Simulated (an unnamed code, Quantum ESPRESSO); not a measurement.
**NdAg (Pm-3m): zone-centre phonons**

Wanted: the vibrations of NdAg (Pm-3m) at Γ, by two programs.

Program: Quantum ESPRESSO 7.5. Level of theory: DFT PBEsol, scalar-relativistic, plane waves, PseudoDojo norm-conserving, 4f in core pseudopotentials. Results are calculated unless marked as measured.

## (1) Set-up

Symmetry: Pm-3m, No. 221, cubic system. The conventional cell has a = 3.711 Å, b = 3.711 Å, c = 3.711 Å, α = 90.00°, β = 90.00°, γ = 90.00°. Nearest to Nd lie 8 Ag at 3.21 Å. Nearest to Ag lie 8 Nd at 3.21 Å. Farther neighbours are not listed.

## (2) A probe with smearing

A cheap run with smearing and empty bands tells whether the crystal has a gap, which decides between fixed occupations and smearing later on.

File probe.in:

```
&control
   calculation = 'scf'
   prefix = 'x'
   outdir = './tmp'
   pseudo_dir = './pseudo'
   tprnfor = .true.
   tstress = .true.
   verbosity = 'high'
/
&system
   ibrav = 0
   nat = 2
   ntyp = 2
   ecutwfc = 74.0
   input_dft = 'pbesol'
   occupations = 'smearing'
   smearing = 'gaussian'
   degauss = 0.01
/
&electrons
   conv_thr = 1.0d-07
   mixing_beta = 0.7
   electron_maxstep = 100
/
ATOMIC_SPECIES
 Nd    144.2420  Nd.upf
 Ag    107.8682  Ag.upf
CELL_PARAMETERS angstrom
     3.711000000    0.000000000    0.000000000
     0.000000000    3.711000000    0.000000000
     0.000000000    0.000000000    3.711000000
ATOMIC_POSITIONS crystal
 Nd     0.500000000   0.500000000   0.500000000
 Ag     0.000000000   0.000000000   0.000000000
K_POINTS automatic
 6 6 6 0 0 0
```

Launch:

```
$ OMP_NUM_THREADS=1 mpirun -n 4 pw.x -nk 4 -in probe.in > probe.out
```

Output:

```text
[banners, grids, parts of the stress and lines that vanish by symmetry left out]
Program PWSCF v.7.5
     IMPORTANT: XC functional enforced from input :
     Exchange-correlation= PBESOL
                           (   1   4  10   8   0   0   0)
[...]
kinetic-energy cutoff     =      74.0000  Ry
     charge density cutoff     =     296.0000  Ry
     scf convergence threshold =      1.0E-07
[...]
Exchange-correlation= PBESOL
                           (   1   4  10   8   0   0   0)
[...]
48 Sym. Ops., with inversion, found
[...]
(     0          1          0      )
                  (     0          0          1      )
[...]
(  0.0000000  1.0000000  0.0000000 )
                  (  0.0000000  0.0000000  1.0000000 )
[...]
(     0         -1          0      )
[...]
(  0.0000000 -1.0000000  0.0000000 )
[...]
(     0          0          1      )
                  (     1          0          0      )
[...]
( -1.0000000  0.0000000  0.0000000 )
                  (  0.0000000  1.0000000  0.0000000 )
[...]
number of k points=    20  Gaussian smearing, width (Ry)=  0.0100
[...]
End of self-consistent calculation
[...]
the Fermi energy is    13.2271 ev
!    total energy              =    -386.12670569 Ry
[...]
convergence has been achieved in   8 iterations
[...]
atom    1 type  1   force =     0.00000000    0.00000000    0.00000000
     atom    2 type  2   force =     0.00000000    0.00000000    0.00000000
[...]
Total force =     0.000000     Total SCF correction =     0.000000
[...]
total   stress  (Ry/bohr**3)                   (kbar)     P=      -17.80
[...]
XML data file, charge density, pseudopotentials, collected wavefunctions

   JOB DONE.
```

Wall time 5.6 s (4 MPI ranks of Arm Neoverse V1, shared host); 22 s of CPU time.

Read from the output:

```yaml
volume_per_atom: 25.55 Å³
pressure: -1.78 GPa
gap_on_the_k_mesh: 0 eV
```

No gap opens on this mesh, so smearing is kept; the start stands at -1.8 GPa.

## (3) Relaxation

Frequencies change by per cents with a per cent of volume, so the structure is first brought to rest at this level of theory.

File relax.in:

```
&control
   calculation = 'vc-relax'
   prefix = 'x'
   outdir = './tmp'
   pseudo_dir = './pseudo'
   tprnfor = .true.
   tstress = .true.
   forc_conv_thr = 2.0d-05
   etot_conv_thr = 1.0d-07
   nstep = 40
/
&system
   ibrav = 0
   nat = 2
   ntyp = 2
   ecutwfc = 74.0
   input_dft = 'pbesol'
   occupations = 'smearing'
   smearing = 'mv'
   degauss = 0.02
/
&electrons
   conv_thr = 1.0d-11
   mixing_beta = 0.7
   electron_maxstep = 100
/
&ions
/
&cell
   press_conv_thr = 0.1
/
ATOMIC_SPECIES
 Nd    144.2420  Nd.upf
 Ag    107.8682  Ag.upf
CELL_PARAMETERS angstrom
     3.711000000    0.000000000    0.000000000
     0.000000000    3.711000000    0.000000000
     0.000000000    0.000000000    3.711000000
ATOMIC_POSITIONS crystal
 Nd     0.500000000   0.500000000   0.500000000
 Ag     0.000000000   0.000000000   0.000000000
K_POINTS automatic
 8 8 8 0 0 0
```

Launch:

```
$ OMP_NUM_THREADS=1 mpirun -n 4 pw.x -nk 4 -in relax.in > relax.out
```

Output:

```text
[banners, grids, parts of the stress and lines that vanish by symmetry left out]
[banner, memory and clock lines left out]
Program PWSCF v.7.5

[...]
Exchange-correlation= PBESOL
                           (   1   4  10   8   0   0   0)
[...]
kinetic-energy cutoff     =      74.0000  Ry
     charge density cutoff     =     296.0000  Ry
     scf convergence threshold =      1.0E-11
[...]
energy convergence thresh.=      1.0E-07
     force convergence thresh. =      2.0E-05
     press convergence thresh. =      1.0E-01
     Exchange-correlation= PBESOL
                           (   1   4  10   8   0   0   0)
[...]
48 Sym. Ops., with inversion, found
[...]
number of k points=    35  Marzari-Vanderbilt smearing, width (Ry)=  0.0200
[...]
End of self-consistent calculation
[...]
the Fermi energy is    13.2542 ev
!    total energy              =    -386.12686454 Ry
[...]
convergence has been achieved in  11 iterations
[...]
atom    1 type  1   force =     0.00000000    0.00000000    0.00000000
     atom    2 type  2   force =     0.00000000    0.00000000    0.00000000
     Total force =     0.000000     Total SCF correction =     0.000000
[...]
total   stress  (Ry/bohr**3)                   (kbar)     P=      -22.32
[...]
number of bfgs steps    =   0
[...]
CELL_PARAMETERS (angstrom)
[...]
ATOMIC_POSITIONS (crystal)
Nd               0.5000000000        0.5000000000        0.5000000000
Ag               0.0000000000        0.0000000000        0.0000000000
[...]
New effective cutoffs (rho, wfc):  296.05   74.56
[...]
End of self-consistent calculation
[...]
the Fermi energy is    13.4389 ev
!    total energy              =    -386.12735543 Ry
[...]
convergence has been achieved in   7 iterations
[...]
atom    1 type  1   force =     0.00000000    0.00000000    0.00000000
     atom    2 type  2   force =     0.00000000    0.00000000    0.00000000
     Total force =     0.000000     Total SCF correction =     0.000000
[...]
total   stress  (Ry/bohr**3)                   (kbar)     P=      -14.55
[...]
number of bfgs steps    =   1
[...]
CELL_PARAMETERS (angstrom)
[...]
ATOMIC_POSITIONS (crystal)
Nd               0.5000000000        0.5000000000        0.5000000000
Ag               0.0000000000        0.0000000000        0.0000000000
[...]
New effective cutoffs (rho, wfc):  299.46   75.41
[...]
End of self-consistent calculation
[...]
the Fermi energy is    13.7211 ev
!    total energy              =    -386.12769150 Ry
[...]
convergence has been achieved in   9 iterations
[...]
atom    1 type  1   force =     0.00000000    0.00000000    0.00000000
     atom    2 type  2   force =     0.00000000    0.00000000    0.00000000
     Total force =     0.000000     Total SCF correction =     0.000000
[...]
total   stress  (Ry/bohr**3)                   (kbar)     P=       -2.32
[...]
number of bfgs steps    =   2
[...]
CELL_PARAMETERS (angstrom)
[...]
ATOMIC_POSITIONS (crystal)
[...]
New effective cutoffs (rho, wfc):  300.10   75.58
[...]
End of self-consistent calculation
[...]
the Fermi energy is    13.7745 ev
!    total energy              =    -386.12769981 Ry
[...]
convergence has been achieved in   9 iterations
[...]
atom    1 type  1   force =     0.00000000    0.00000000    0.00000000
     atom    2 type  2   force =     0.00000000    0.00000000    0.00000000
     Total force =     0.000000     Total SCF correction =     0.000000
[...]
total   stress  (Ry/bohr**3)                   (kbar)     P=        0.05
[...]
number of bfgs steps    =   3
[...]
small trust_radius: resetting bfgs history
[...]
CELL_PARAMETERS (angstrom)
[...]
ATOMIC_POSITIONS (crystal)
[...]
New effective cutoffs (rho, wfc):  300.10   75.58
[...]
End of self-consistent calculation
[...]
the Fermi energy is    13.7741 ev
!    total energy              =    -386.12769982 Ry
[...]
convergence has been achieved in   5 iterations
[...]
atom    1 type  1   force =     0.00000000    0.00000000    0.00000000
     atom    2 type  2   force =     0.00000000    0.00000000    0.00000000
     Total force =     0.000000     Total SCF correction =     0.000000
[...]
total   stress  (Ry/bohr**3)                   (kbar)     P=        0.03
[...]
bfgs converged in   5 scf cycles and   4 bfgs steps
[...]
End of BFGS Geometry Optimization
     Final enthalpy           =    -386.1276998162 Ry
     File ./tmp/x.bfgs deleted, as requested
[...]
CELL_PARAMETERS (angstrom)
[...]
ATOMIC_POSITIONS (crystal)
Nd               0.5000000000        0.5000000000        0.5000000000
Ag               0.0000000000        0.0000000000        0.0000000000
[...]
Final scf calculation at the relaxed structure.
[...]
kinetic-energy cutoff     =      74.0000  Ry
     charge density cutoff     =     296.0000  Ry
     scf convergence threshold =      1.0E-13
[...]
press convergence thresh. =      1.0E-01
     Exchange-correlation= PBESOL
                           (   1   4  10   8   0   0   0)
[...]
48 Sym. Ops., with inversion, found
[...]
number of k points=    35  Marzari-Vanderbilt smearing, width (Ry)=  0.0200
[...]
End of self-consistent calculation
[...]
the Fermi energy is    13.7741 ev
!    total energy              =    -386.12729704 Ry
[...]
convergence has been achieved in  14 iterations
[...]
atom    1 type  1   force =     0.00000000    0.00000000    0.00000000
     atom    2 type  2   force =     0.00000000    0.00000000    0.00000000
     Total force =     0.000000     Total SCF correction =     0.000000
[...]
total   stress  (Ry/bohr**3)                   (kbar)     P=       -2.09
[...]
XML data file, charge density, pseudopotentials, collected wavefunctions
```

It took 54 s on 4 MPI ranks.

Step by step:

```
step  energy less that of the first step (eV)  largest force (eV/Å)  pressure (GPa)  volume (Å³)
   1                                   0.0000                0.0000           -2.23        51.11
   2                                  -0.0067                0.0000           -1.46        50.53
   3                                  -0.0113                0.0000           -0.23        49.67
   4                                  -0.0114                0.0000            0.01        49.51
   5                                  -0.0114                0.0000            0.00        49.51
   6                                  -0.0059                0.0000           -0.21        49.51
```

| conventional cell, symmetrised | before | after | change |
| --- | --- | --- | --- |
| a (Å) | 3.711 | 3.672 | -1.1 % |
| b (Å) | 3.711 | 3.672 | -1.1 % |
| c (Å) | 3.711 | 3.672 | -1.1 % |
| volume (Å³/atom) | 25.55 | 24.75 | -3.1 % |

Final coordinates:

```xyz
2
Lattice="3.6719 0.0000 0.0000 0.0000 3.6719 0.0000 0.0000 0.0000 3.6719" Properties=species:S:1:pos:R:3 pbc="T T T"
Nd    1.8360    1.8360    1.8360
Ag    0.0000    0.0000    0.0000
```

The last row of the table of steps is pw.x's closing run on a basis chosen anew for the final cell, so its energy can jump.

Numbers from this step:

| Quantity | Value |
| --- | --- |
| volume per atom | 24.75 Å³ |
| pressure | -0.209 GPa |

The volume changes by -3.1 % from the cell with which this run began.

## (4) Ground state

Perturbation theory inherits every error of the wavefunctions, so the threshold is set near the limit of the arithmetic. Smearing stays on, as the first look found no gap above 0.3 eV.

File scf.in:

```
&control
   calculation = 'scf'
   prefix = 'x'
   outdir = './tmp'
   pseudo_dir = './pseudo'
   tprnfor = .true.
   tstress = .true.
/
&system
   ibrav = 0
   nat = 2
   ntyp = 2
   ecutwfc = 74.0
   input_dft = 'pbesol'
   occupations = 'smearing'
   smearing = 'mv'
   degauss = 0.02
/
&electrons
   conv_thr = 1.0d-12
   mixing_beta = 0.7
   electron_maxstep = 100
/
ATOMIC_SPECIES
 Nd    144.2420  Nd.upf
 Ag    107.8682  Ag.upf
CELL_PARAMETERS angstrom
     3.671901685    0.000000000    0.000000000
     0.000000000    3.671901685    0.000000000
     0.000000000    0.000000000    3.671901685
ATOMIC_POSITIONS crystal
 Nd     0.500000000   0.500000000   0.500000000
 Ag     0.000000000   0.000000000   0.000000000
K_POINTS automatic
 8 8 8 0 0 0
```

Launch:

```
$ OMP_NUM_THREADS=1 mpirun -n 4 pw.x -nk 4 -in scf.in > scf.out
```

Output:

```text
[banners, grids, parts of the stress and lines that vanish by symmetry left out]
[banner, memory and clock lines left out]
Program PWSCF v.7.5

[...]
Exchange-correlation= PBESOL
                           (   1   4  10   8   0   0   0)
[...]
kinetic-energy cutoff     =      74.0000  Ry
     charge density cutoff     =     296.0000  Ry
     scf convergence threshold =      1.0E-12
[...]
Exchange-correlation= PBESOL
                           (   1   4  10   8   0   0   0)
[...]
48 Sym. Ops., with inversion, found
[...]
number of k points=    35  Marzari-Vanderbilt smearing, width (Ry)=  0.0200
[...]
End of self-consistent calculation
[...]
the Fermi energy is    13.7741 ev
!    total energy              =    -386.12729704 Ry
[...]
convergence has been achieved in  13 iterations
[...]
atom    1 type  1   force =     0.00000000    0.00000000    0.00000000
     atom    2 type  2   force =     0.00000000    0.00000000    0.00000000
     Total force =     0.000000     Total SCF correction =     0.000000
[...]
total   stress  (Ry/bohr**3)                   (kbar)     P=       -2.09
[...]
XML data file, charge density, pseudopotentials, collected wavefunctions
```

It took 13 s on 4 MPI ranks.

The cell stands at -0.21 GPa, close enough for stiff modes, while soft ones can move.

## (5) Linear response at Γ

At q = 0 one unit cell holds all displacements; symmetry groups them into irreducible representations that are solved one by one. With smeared occupations no response to a homogeneous field can be asked.

File ph.in:

```
phonons
&inputph
   prefix = 'x'
   outdir = './tmp'
   fildyn = 'g.dyn'
   tr2_ph = 1.0d-18
   alpha_mix(1) = 0.4
   nmix_ph = 8
/
0.000000000 0.000000000 0.000000000
```

Launch:

```
$ OMP_NUM_THREADS=1 mpirun -n 4 ph.x -nk 4 -in ph.in > ph.out
```

Output:

```text
[banners, grids, parts of the stress and lines that vanish by symmetry left out]
[banner, memory and clock lines left out]
Program PHONON v.7.5

     ./tmp/x.save/

     IMPORTANT: XC functional enforced from input :
     Exchange-correlation= PBESOL
                           (   1   4  10   8   0   0   0)
     Any further DFT definition will be discarded
     Please, verify this is what you really want

     G-vector sticks info

     Reading collected, re-writing distributed wavefunctions in ./tmp/

     Number and degeneracy of irreps per q-point
       N         xq(1)         xq(2)         xq(3)   N irreps
       1   0.000000000   0.000000000   0.000000000       2
        3   3

     Calculation of q =    0.0000000   0.0000000   0.0000000

     phonons

     bravais-lattice index     =            0
     lattice parameter (alat)  =       6.9389  a.u.
     unit-cell volume          =     334.0948 (a.u.)^3
     number of atoms/cell      =            2
     number of atomic types    =            2
     kinetic-energy cut-off    =      74.0000  Ry
     charge density cut-off    =     296.0000  Ry
     convergence threshold     =      1.0E-18
     beta                      =       0.4000
     number of iterations used =            8
     Exchange-correlation= PBESOL
                           (   1   4  10   8   0   0   0)

     celldm(1)=    6.93889  celldm(2)=    0.00000  celldm(3)=    0.00000
     celldm(4)=    0.00000  celldm(5)=    0.00000  celldm(6)=    0.00000

     crystal axes: (cart. coord. in units of alat)
               a(1) = (  1.0000  0.0000  0.0000 )
               a(2) = (  0.0000  1.0000  0.0000 )
               a(3) = (  0.0000  0.0000  1.0000 )

     reciprocal axes: (cart. coord. in units 2 pi/alat)
               b(1) = (  1.0000  0.0000  0.0000 )
               b(2) = (  0.0000  1.0000  0.0000 )
               b(3) = (  0.0000  0.0000  1.0000 )

     Atoms inside the unit cell:

     Cartesian axes

     site n.  atom      mass           positions (alat units)
        1  Nd    144.2420   tau(    1) = (    0.50000    0.50000    0.50000  )
        2  Ag    107.8682   tau(    2) = (    0.00000    0.00000    0.00000  )

     Computing dynamical matrix for
                    q = (   0.0000000   0.0000000   0.0000000 )

     49 Sym.Ops. (with q -> -q+G )

     G cutoff =  361.0038  (  28671 G-vectors)     FFT grid: ( 40, 40, 40)

     number of k points=    35  Marzari-Vanderbilt smearing, width (Ry)=  0.0200
                       cart. coord. in units 2pi/alat
        k(    1) = (   0.0000000   0.0000000   0.0000000), wk =   0.0039062
        k(    2) = (   0.0000000   0.0000000   0.1250000), wk =   0.0234375
        k(    3) = (   0.0000000   0.0000000   0.2500000), wk =   0.0234375
        [... further k-points left out ...]

     PseudoPot. # 1 for Nd read from file:
     ./pseudo/Nd.upf
     Pseudo is Norm-conserving + core correction, Zval = 11.0
     Using radial grid of 1764 points,  7 beta functions with:
                l(1) =   0
                l(2) =   0
                l(3) =   1
                l(4) =   1
                l(5) =   2
                l(6) =   2
                l(7) =   3

     PseudoPot. # 2 for Ag read from file:
     ./pseudo/Ag.upf
     Pseudo is Norm-conserving + core correction, Zval = 19.0
     Using radial grid of 1538 points,  6 beta functions with:
                l(1) =   0
                l(2) =   0
                l(3) =   1
                l(4) =   1
                l(5) =   2
                l(6) =   2

     Mode symmetry, O_h (m-3m)  point group:

     Atomic displacements:
     There are    2 irreducible representations

     Representation     1      3 modes -  To be done

     Representation     2      3 modes -  To be done

     Alpha used in Ewald sum =   2.8000

     Representation #   1 modes #   1   2   3

     Self-consistent Calculation
      thresh= 1.000E-02 alpha_mix =  0.400 |ddv_scf|^2 =  1.065E-05
      thresh= 3.263E-04 alpha_mix =  0.400 |ddv_scf|^2 =  1.722E-07
      thresh= 4.150E-05 alpha_mix =  0.400 |ddv_scf|^2 =  1.643E-08
      thresh= 1.282E-05 alpha_mix =  0.400 |ddv_scf|^2 =  7.401E-10
      thresh= 2.721E-06 alpha_mix =  0.400 |ddv_scf|^2 =  7.685E-12
      thresh= 2.772E-07 alpha_mix =  0.400 |ddv_scf|^2 =  5.318E-13
      thresh= 7.292E-08 alpha_mix =  0.400 |ddv_scf|^2 =  1.568E-14
      thresh= 1.252E-08 alpha_mix =  0.400 |ddv_scf|^2 =  2.780E-16
      thresh= 1.667E-09 alpha_mix =  0.400 |ddv_scf|^2 =  1.231E-17
      thresh= 3.508E-10 alpha_mix =  0.400 |ddv_scf|^2 =  1.768E-19

     End of self-consistent calculation

     Convergence has been achieved

     Representation #   2 modes #   4   5   6

     Self-consistent Calculation
      thresh= 1.000E-02 alpha_mix =  0.400 |ddv_scf|^2 =  6.743E-07
      thresh= 8.211E-05 alpha_mix =  0.400 |ddv_scf|^2 =  2.230E-08
      thresh= 1.493E-05 alpha_mix =  0.400 |ddv_scf|^2 =  1.787E-09
      thresh= 4.227E-06 alpha_mix =  0.400 |ddv_scf|^2 =  9.543E-11
      thresh= 9.769E-07 alpha_mix =  0.400 |ddv_scf|^2 =  1.006E-12
      thresh= 1.003E-07 alpha_mix =  0.400 |ddv_scf|^2 =  5.581E-14
      thresh= 2.362E-08 alpha_mix =  0.400 |ddv_scf|^2 =  2.394E-15
      thresh= 4.893E-09 alpha_mix =  0.400 |ddv_scf|^2 =  3.233E-17
      thresh= 5.686E-10 alpha_mix =  0.400 |ddv_scf|^2 =  1.177E-18
      thresh= 1.085E-10 alpha_mix =  0.400 |ddv_scf|^2 =  9.300E-20

     End of self-consistent calculation

     Convergence has been achieved

     Number of q in the star =    1
     List of q in the star:
          1   0.000000000   0.000000000   0.000000000

     Diagonalizing the dynamical matrix

     q = (    0.000000000   0.000000000   0.000000000 )

 **************************************************************************
     freq (    1) =      -0.581445 [THz] =     -19.394910 [cm-1]
     freq (    2) =      -0.581445 [THz] =     -19.394910 [cm-1]
     freq (    3) =      -0.581445 [THz] =     -19.394910 [cm-1]
     freq (    4) =       3.277369 [THz] =     109.321246 [cm-1]
     freq (    5) =       3.277369 [THz] =     109.321246 [cm-1]
     freq (    6) =       3.277369 [THz] =     109.321246 [cm-1]
 **************************************************************************

     Mode symmetry, O_h (m-3m)  point group:

     freq (   1-   3) =        -19.4  [cm-1]   --> T_1u G_15  G_4- I
     freq (   4-   6) =        109.3  [cm-1]   --> T_1u G_15  G_4- I
```

Wall time 3 min (4 MPI ranks); 12 min of CPU time.

This step gave:

| Quantity | Value |
| --- | --- |
| largest acoustic frequency at the zone centre before the sum rule | -19.39 cm⁻¹ |
| highest optical zone-centre mode (no LO-TO term) | 109.3 cm⁻¹ |
| lowest optical zone-centre mode | 109.3 cm⁻¹ |

The acoustic modes at Γ come out as far as 19.4 cm⁻¹ from zero, where they should vanish, a sizeable error of basis and grid or of the response kernel of this functional.

(Continued in part 2 of 2.)

[Host names and launcher messages were left out of these logs when they were recorded.]

[Logs are printed without paths, hosts, clocks, repeated set-up lines and the standing remarks that a program may print on its own settings, such as how far it seeks lower states.]

[Hosts, paths, dates, database ids (printed as entryN), source tags and the programs' standing remarks are cut or masked in the printed files.]
